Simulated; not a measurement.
## BaCuAg in the AlB2 type: phonon-mediated transition temperature

Aim: the phonon-mediated transition temperature of BaCuAg in the AlB2 type at ambient pressure, over a range of μ*. The cell shown first is a relaxed one, from steps not shown here.

Main program and level: unnamed code; DFT PBE, scalar-relativistic, plane waves, PAW; PAW set soft_1.

The structure was built from a prototype and need not be the compound's stable phase.

## (1) The cell after earlier relaxation steps

It takes space group P-6m2 (No. 187, hexagonal). The conventional cell has a = 4.656 Å, b = 4.656 Å, c = 4.471 Å, α = 90.00°, β = 90.00°, γ = 120.00°. Ba has 6 Cu at 3.50 Å and 6 Ag at 3.50 Å nearest. Nearest to Cu lie 3 Ag at 2.69 Å and 6 Ba at 3.50 Å. Ag has 3 Cu at 2.69 Å and 6 Ba at 3.50 Å nearest. Farther neighbours are not listed.

## (2) Electron–phonon run: q 3×3×2, k 6×6×6, scattering 8×8×8

The run that gives the couplings also evaluates McMillan's and Allen and Dynes's formulas and, where asked, the Eliashberg equations, over a range of μ*.

input.yaml reads:

```yaml
crystal:
  lattice:
    - [4.6561059807, -2.8833e-06, 0.0]
    - [-2.3280504933, 4.0323075037, 0.0]
    - [0.0, 0.0, 4.4711565868]
  atoms:
    - { symbol: Ba, position: [0.0, 0.0, 0.0] }
    - { symbol: Cu, position: [0.3333333333, 0.6666666667, 0.5] }
    - { symbol: Ag, position: [0.6666666667, 0.3333333333, 0.5] }
kpoints:
  mp_grid: { grid: [6, 6, 6] }
hamiltonian:
  xc: pbe
  pseudopotentials: { kind: paw, paw: { folder: soft_1 } }
scf:
  occupations: { method: methfessel_paxton, width: 0.2 }
output:
  eigenvalues: true
phonons:
  method: dfpt
  qmesh: [3, 3, 2]
  temperatures: { t_max: 1000, t_step: 50 }
  qpath:
    path:
      - [[0.0, 0.0, 0.0], [0.5, 0.0, 0.0], [0.33333333, 0.33333333, 0.0], [0.0, 0.0, 0.0], [0.0, 0.0, 0.5], [0.5, 0.0, 0.5], [0.33333333, 0.33333333, 0.5], [0.0, 0.0, 0.5]]
      - [[0.5, 0.0, 0.5], [0.5, 0.0, 0.0]]
      - [[0.33333333, 0.33333333, 0.5], [0.33333333, 0.33333333, 0.0]]
    npoints: 10
  electrical_resistivity:
    mesh: [8, 8, 8]
    temperatures: [20.0, 50.0, 77.0, 100.0, 150.0, 200.0, 300.0, 400.0, 600.0, 800.0]
  superconductivity: { mesh: [8, 8, 8] }
```

The run is started by

```bash
> dft run input.yaml --threads 4 --pin off --max-ram 12288MiB --backend cpu --events-out ev --progress --plain --runs-dir out
```

Numbers of over 12 decimals in the logs are rounded to 6 here.

Output:

```text
Warning: phonons: the dynamical matrix that this run interpolates holds no multipole term above the dipole-dipole one, and a site of this crystal is no centre of inversion, so its interpolated transverse optical and acoustic branches and sound speeds can stay off near Gamma, and the density of states and the thermodynamics with them. What a run solves at a wave vector of phonons.qpoints, Gamma apart, where the deck admits one, is free of this, and under fd what a larger phonons.supercell samples
Engine: dft, x86_64-unknown-linux-gnu
Pseudopotentials: kind: paw
Pseudopotential: Ba, paw, valence charge 10, recommended cutoff 420 eV (normal), soft_1/Ba.paw
Pseudopotential: Cu, paw, valence charge 19, recommended cutoff 420 eV (normal), soft_1/Cu.paw
Pseudopotential: Ag, paw, valence charge 19, recommended cutoff 420 eV (normal), soft_1/Ag.paw
Functional definition: PBE
  parameter kappa = 0.804
  parameter beta = 0.066725
  exchange = pbe_x(kappa = kappa, mu = beta*pi^2/3)
  correlation = pbe_c(beta = beta)
Crystal: 3 atoms, lattice volume = 83.945 Å³
Basis set: ecut = 420 eV, 1653 PW (Γ), exchange–correlation on 64×64×60 points (8 copies of the dense FFT grid, shifted against one another)
Bands: 29, of which v1, the nominal top of the filled ones, is band 24 counted from 1 (23 counted from 0)
Symmetry: 12 space group operations
k-points: 28 of 216 (time reversal used)
Non-local potential: Ba, projectors of the file, l = 0: 3, l = 1: 2, l = 2: 2, l = 3: 2
Non-local potential: Cu, projectors of the file, l = 0: 3, l = 1: 2, l = 2: 3, l = 3: 1
Non-local potential: Ag, projectors of the file, l = 0: 3, l = 1: 2, l = 2: 2, l = 3: 1
PAW form: soft (Blöchl's): semilocal exchange-correlation on the pseudo side does not see the compensation charge
PAW one-centre angular grid: Ba, 194 points (default); XC on 64 Gauss nodes
PAW one-centre angular grid: Cu, 590 points (default); XC on 64 Gauss nodes
PAW one-centre angular grid: Ag, 590 points (default); XC on 64 Gauss nodes
Initial density: superposition of atomic densities (chi_scale 0.1, normalization cell, long waves kept (reshape's long-wave potential 0.00 eV rms))
Initial wavefunctions: pseudopotential atomic-orbital guess
Functional: x = pbe(κ = 0.804, μ = 0.219515), c = pbe(β = 0.066725)
SCF iter   1: F=—  HF=-20174.714262 eV  |F-HF|=—  |Δ(HF+E_count)|=         —  Δρ=5.06e-1  dr2=1.91e2  ethr=3.10e-3  ⟨swp⟩=8.4  Hψ=4092  notcnv=0
preconditioner: auto → Kerker (q_TF=auto, 2.486 Å⁻¹)  [metal: Δε(μ)=0.053 eV  Ē_g=6.331 eV  σ=0.200 eV  W_gap=0.22  n_scr=20 (ndim 8)  ℏωp=22.2 eV  f_vac=0.000  D(μ)=5.34/eV (n_scr^D=58)]
SCF iter   2: F=—  HF=-20167.358140 eV  |F-HF|=—  |Δ(HF+E_count)|=    7.36e0  S|Δr|=    0.00e0  Δρ=1.78e-1  dr2=2.46e1  ethr=3.10e-3  ⟨swp⟩=3.1  Hψ=1874  notcnv=0  defer=1
SCF iter   3: F=—  HF=-20166.431610 eV  |F-HF|=—  |Δ(HF+E_count)|=   9.27e-1  S|Δr|=    0.00e0  Δρ=8.55e-2  dr2=6.11e0  ethr=3.10e-3  ⟨swp⟩=2.7  Hψ=1372  notcnv=0  defer=3
SCF iter   4: F=—  HF=-20166.184087 eV  |F-HF|=—  |Δ(HF+E_count)|=   2.48e-1  S|Δr|=    0.00e0  Δρ=4.37e-2  dr2=1.67e0  ethr=3.10e-3  ⟨swp⟩=2.4  Hψ=1015  notcnv=0  defer=4
SCF iter   5: F=—  HF=-20166.053889 eV  |F-HF|=—  |Δ(HF+E_count)|=   1.30e-1  S|Δr|=    0.00e0  Δρ=2.34e-2  dr2=5.13e-1  ethr=3.10e-3  ⟨swp⟩=1.1  Hψ=1006  notcnv=0  defer=5
SCF iter   6: F=—  HF=-20165.986896 eV  |F-HF|=—  |Δ(HF+E_count)|=   6.70e-2  S|Δr|=    0.00e0  Δρ=7.34e-3  dr2=4.96e-2  ethr=1.07e-3  ⟨swp⟩=1.8  Hψ=908  notcnv=0  defer=7
SCF iter   7: F=—  HF=-20165.981694 eV  |F-HF|=—  |Δ(HF+E_count)|=   5.20e-3  S|Δr|=    0.00e0  Δρ=8.58e-4  dr2=9.88e-4  ethr=1.03e-4  ⟨swp⟩=2.0  Hψ=1153  notcnv=0  defer=8
SCF iter   8: F=—  HF=-20165.981704 eV  |F-HF|=—  |Δ(HF+E_count)|=   1.03e-5  S|Δr|=    0.00e0  Δρ=5.47e-4  dr2=2.24e-4  ethr=2.06e-6  ⟨swp⟩=2.0  Hψ=1136  notcnv=0  defer=8
SCF iter   9: F=—  HF=-20165.981674 eV  |F-HF|=—  |Δ(HF+E_count)|=   3.00e-5  S|Δr|=    0.00e0  Δρ=3.05e-4  dr2=7.56e-5  ethr=4.67e-7  ⟨swp⟩=2.1  Hψ=1163  notcnv=0  defer=8
SCF iter  10: F=—  HF=-20165.981673 eV  |F-HF|=—  |Δ(HF+E_count)|=   1.61e-6  S|Δr|=    0.00e0  Δρ=1.29e-4  dr2=1.20e-5  ethr=1.57e-7  ⟨swp⟩=1.4  Hψ=917  notcnv=0  defer=8
[...]
SCF 1 converged in 16 iterations: F = -20165.981690 eV  dr2 = 3.01e-12
  greatest PAW one-centre occupation: 1.001 electrons in one spin orbital (limit 2), on the Ag atom at site 2 (counted from 0), in its partial waves of l = 0
Initial density: read from a saved state, or passed on in memory by an earlier SCF of this step, an earlier step, the calling program or the single point that the run made first
[...]
eigensolver tolerance schedule: the retry pair's looser diagonalisation over-reported the residual by 595540.28 of it (diagonalisation noise at an unbounded share of the residual, at the tolerance the schedule requests for it); recorded, not acted on — ethr = c·dr2/N_el stays at c = 1.0e-1
preconditioner: auto → Resta (q_TF=auto, 2.486 Å⁻¹)  ε∞=9.1  [insulator: Δε(μ)=0.139 eV  Ē_g=7.805 eV  σ=0.200 eV  W_gap=0.55  n_scr=20 (ndim 8)  ℏωp=22.2 eV  f_vac=0.000  D(μ)=1.00/eV (n_scr^D=2)  ε∞_Penn≈9.1]
[...]
SCF 2 converged in 5 iterations: F = -20165.981690 eV  dr2 = 3.54e-12
phonons: the bands overlap, so this run is a metal and interpolates without the dipole-dipole term. If the crystal is really an insulator or semiconductor, its LO-TO splitting is missing
NSCF: frozen V_eff on 28 k-points
WARN: eigensolver did not converge (k=26): 1 band(s) unlocked after 20 sweeps at ethr=1.93e-12 eV (storage-precision floor; scheduled 1.00e-12 eV) (lowest unlocked band 28, counted from 0; max residual 8.65e-5 eV among the unlocked bands, 8.65e-5 eV over every band; other slots of this pass that fall short are told together in one closing line; warning suppressed until the next SCF loop or pass starts)
WARN: eigensolver did not converge in 2 slots of this pass, the one above among them; of largest residual over every band (k=26): 1 band(s) unlocked (lowest unlocked band 28, counted from 0; max residual 8.65e-5 eV among the unlocked bands, 8.65e-5 eV over every band); of lowest unlocked band (k=26): band 28
NSCF: frozen V_eff on 80 k-points
[...]
77.00      3.2278e0              no      2.8060e0      2.8060e0      4.0714e0        3.3513e0          3.4068e0
    100.00      4.5476e0              no      3.9578e0      3.9578e0      5.7271e0        4.6780e0          4.7829e0
    150.00      7.3011e0              no      6.3652e0      6.3652e0      9.1728e0        7.4909e0          7.6575e0
    200.00      9.9922e0              no      8.7165e0      8.7165e0      1.2544e1        1.0277e1          1.0470e1
    300.00      1.5333e1              no      1.3363e1      1.3363e1      1.9272e1        1.5850e1          1.6054e1
    400.00      2.0638e1              no      1.7934e1      1.7934e1      2.6048e1        2.1441e1          2.1601e1
    600.00      3.1290e1              no      2.6982e1      2.6982e1      3.9906e1        3.2828e1          3.2727e1
    800.00      4.2004e1              no      3.5896e1      3.5896e1      5.4221e1        4.4660e1          4.3908e1
  mean free path at 20 K (of a tensor a third of its trace): 1979 nm by what each carries, 1591 by the Fermi surface alone
  Hall coefficient in a weak field at 20 K (a third of the trace): -3.361e-10 m³/C (how far it moves between the two finest meshes is not known); by each state's relaxation time: -3.723e-10 m³/C; by a constant relaxation time: -4.054e-10 m³/C
  mean free path at 50 K (of a tensor a third of its trace): 156 nm by what each carries, 141 by the Fermi surface alone
  Hall coefficient in a weak field at 50 K (a third of the trace): -4.648e-10 m³/C (how far it moves between the two finest meshes is not known); by each state's relaxation time: -4.689e-10 m³/C; by a constant relaxation time: -3.984e-10 m³/C
  mean free path at 77 K (of a tensor a third of its trace): 75.8 nm by what each carries, 70.6 by the Fermi surface alone
  Hall coefficient in a weak field at 77 K (a third of the trace): -4.797e-10 m³/C (how far it moves between the two finest meshes is not known); by each state's relaxation time: -4.816e-10 m³/C; by a constant relaxation time: -3.968e-10 m³/C
  mean free path at 100 K (of a tensor a third of its trace): 53.3 nm by what each carries, 50.1 by the Fermi surface alone
  Hall coefficient in a weak field at 100 K (a third of the trace): -4.840e-10 m³/C (how far it moves between the two finest meshes is not known); by each state's relaxation time: -4.855e-10 m³/C; by a constant relaxation time: -3.967e-10 m³/C
  mean free path at 150 K (of a tensor a third of its trace): 33.0 nm by what each carries, 31.2 by the Fermi surface alone
  Hall coefficient in a weak field at 150 K (a third of the trace): -4.894e-10 m³/C (how far it moves between the two finest meshes is not known); by each state's relaxation time: -4.903e-10 m³/C; by a constant relaxation time: -3.967e-10 m³/C
  mean free path at 200 K (of a tensor a third of its trace): 24.2 nm by what each carries, 22.8 by the Fermi surface alone
  Hall coefficient in a weak field at 200 K (a third of the trace): -4.931e-10 m³/C (how far it moves between the two finest meshes is not known); by each state's relaxation time: -4.932e-10 m³/C; by a constant relaxation time: -3.963e-10 m³/C
  mean free path at 300 K (of a tensor a third of its trace): 15.8 nm by what each carries, 14.9 by the Fermi surface alone
  Hall coefficient in a weak field at 300 K (a third of the trace): -4.992e-10 m³/C (how far it moves between the two finest meshes is not known); by each state's relaxation time: -4.972e-10 m³/C; by a constant relaxation time: -3.948e-10 m³/C
  mean free path at 400 K (of a tensor a third of its trace): 11.8 nm by what each carries, 11.0 by the Fermi surface alone
  Hall coefficient in a weak field at 400 K (a third of the trace): -5.048e-10 m³/C (how far it moves between the two finest meshes is not known); by each state's relaxation time: -5.006e-10 m³/C; by a constant relaxation time: -3.922e-10 m³/C
  mean free path at 600 K (of a tensor a third of its trace): 7.86 nm by what each carries, 7.30 by the Fermi surface alone
  Hall coefficient in a weak field at 600 K (a third of the trace): -5.099e-10 m³/C (how far it moves between the two finest meshes is not known); by each state's relaxation time: -5.013e-10 m³/C; by a constant relaxation time: -3.816e-10 m³/C
  mean free path at 800 K (of a tensor a third of its trace): 5.92 nm by what each carries, 5.45 by the Fermi surface alone
  Hall coefficient in a weak field at 800 K (a third of the trace): -5.036e-10 m³/C (how far it moves between the two finest meshes is not known); by each state's relaxation time: -4.918e-10 m³/C; by a constant relaxation time: -3.616e-10 m³/C
  the resistivity times a path that all electrons share, by the Fermi surface of the deck's mesh alone (a third of the trace): 2.285e-15 Ω·m²
  not converged in the mesh (λ; λ_tr; the resistivity at 20 K by 117.29 %; the resistivity at 50 K by 178.13 %; the resistivity at 77 K by 189.40 %; the resistivity at 100 K by 194.09 %; the resistivity at 150 K by 198.45 %; the resistivity at 200 K by 198.18 %; the resistivity at 300 K by 191.05 %; the resistivity at 400 K by 181.36 %; the resistivity at 600 K by 157.20 %; the resistivity at 800 K by 140.32 %): betw [...]
  vibrations of 18 cells: unjudged by the run; compare a larger repeat
  the changes of the potential over all sites missed a rigid shift's by 0.00 % (the site terms' by 0.03 %)
  at the force constants' own smearing the fine mesh and the k-points of their solves give squared frequencies that differ by 9.8 % of the larger at the most, at (0, 0, 0)
--- Superconductivity: potentials and phonons of a 3×3×2 supercell ---
           mesh         λ    ħω_log (meV)  μ* declared at (meV)
          8×8×8    0.2007           8.538                9.851
          4×4×4    0.1863           9.248               10.542
  λ by the species' shares of the modes' patterns: Ba 0.0736, Cu 0.0609, Ag 0.0662
  with the Fermi level up to 17.5 meV (the hardest mode) off, states and modes as they are: density of states 0.5373 to 0.5695 /eV of one spin and cell, λ 0.1959 to 0.2044
  transition temperature on the deck's mesh (K), isotropic and anisotropic, restricted to the Fermi surface (FSR) and over the full bandwidth (FBW), and the last with the density of states resolved in a narrower window:
        μ*   McMillan   Allen–Dynes      iso. FSR      iso. FBW    aniso. FSR    aniso. FBW  narrow window
      0.08      0.001         0.001    none_found    none_found    none_found    none_found     none_found
      0.10      0.000         0.000    none_found    none_found    none_found    none_found     none_found
      0.12      0.000         0.000    none_found    none_found    none_found    none_found     none_found
      0.13      0.000         0.000    none_found    none_found    none_found    none_found     none_found
      0.14      0.000         0.000    none_found    none_found    none_found    none_found     none_found
      0.16      0.000         0.000    none_found    none_found    none_found    none_found     none_found
      0.20          -             -    none_found    none_found    none_found    none_found     none_found
  none_found: no transition down to 0.1 K
  isotope coefficients −∂ln Tc/∂ln M under μ* = 0.13, the force constants as they are, of the isotropic transitions restricted to the Fermi surface and over the full bandwidth: Ba - and -, Cu - and -, Ag - and -
  not converged in the mesh (λ): between neighbouring meshes, the two finest first, λ moves by 7.16 % and the anisotropic transition temperature over the full bandwidth at μ* = 0.13 by nothing (neither mesh has one); converged means that the two finest part by at most 2.00 % and 5.00 %
  vibrations of 18 cells: unjudged by the run; compare a larger repeat
  the changes of the potential over all sites missed a rigid shift's by 0.00 % (the site terms' by 0.03 %)
  at the force constants' own smearing the fine mesh and the k-points of their solves give squared frequencies that differ by 9.8 % of the larger at the most, at (0, 0, 0)
[key lines of the parts left out:]
SCF converged after 16 iterations
Free energy (F): -20165.981690 eV
Fermi energy:    10.097821 eV
```

Run time: 4.6 min. Hardware: 4 threads of INTEL XEON PLATINUM 8581C at 2.30GHz (Emerald Rapids), shared host; peak memory 2.6 GiB.

This step gave:

* volume per atom: 27.98 Å³/atom
* metallic on mesh: yes
* gap on the k-mesh: 0 eV
* zero point energy: 0.04707 eV/cell
* share of imaginary modes in the plain interpolation between solved wavevectors: 0
* highest frequency, solved or plainly interpolated: 140.2 cm⁻¹
* Debye temperature (second moment): 166 K
* resistivity at 300 K: 15.33 μΩ cm, mean of the axes
* coupling constant λ: 0.2007
* density of states at the Fermi level: 0.555 states/eV a spin and cell
* log mean phonon energy ħω_log: 8.538 meV
* transport coupling constant λ_tr: 0.1978, 0.1978, 0.1928 (xx, yy, zz)
* Drude plasma energy: 4.175, 4.175, 3.461 eV (xx, yy, zz)
* resistivity times mean free path: 19.62, 19.62, 29.32 × 10⁻¹⁶ Ω m² (xx, yy, zz)
* second-moment phonon energy ħω₂: 9.851 meV

An empty cell: under 1 mK by a formula, or no transition down to the floor of the Eliashberg search. Transition temperatures:

```
  μ*  McMillan Tc (K)  Allen–Dynes Tc (K)
0.08          0.00104             0.00105
 0.1                -                   -
0.12                -                   -
0.13                -                   -
0.14                -                   -
0.16                -                   -
 0.2                -                   -
```

(Continued in part 2 of 2.)

[Logs are printed without paths, hosts, clocks, repeated set-up lines and the standing remarks that a program may print on its own settings, such as how far it seeks lower states.]

[Hosts, paths, dates, database ids (printed as entryN), source tags and the programs' standing remarks are cut or masked in the printed files.]
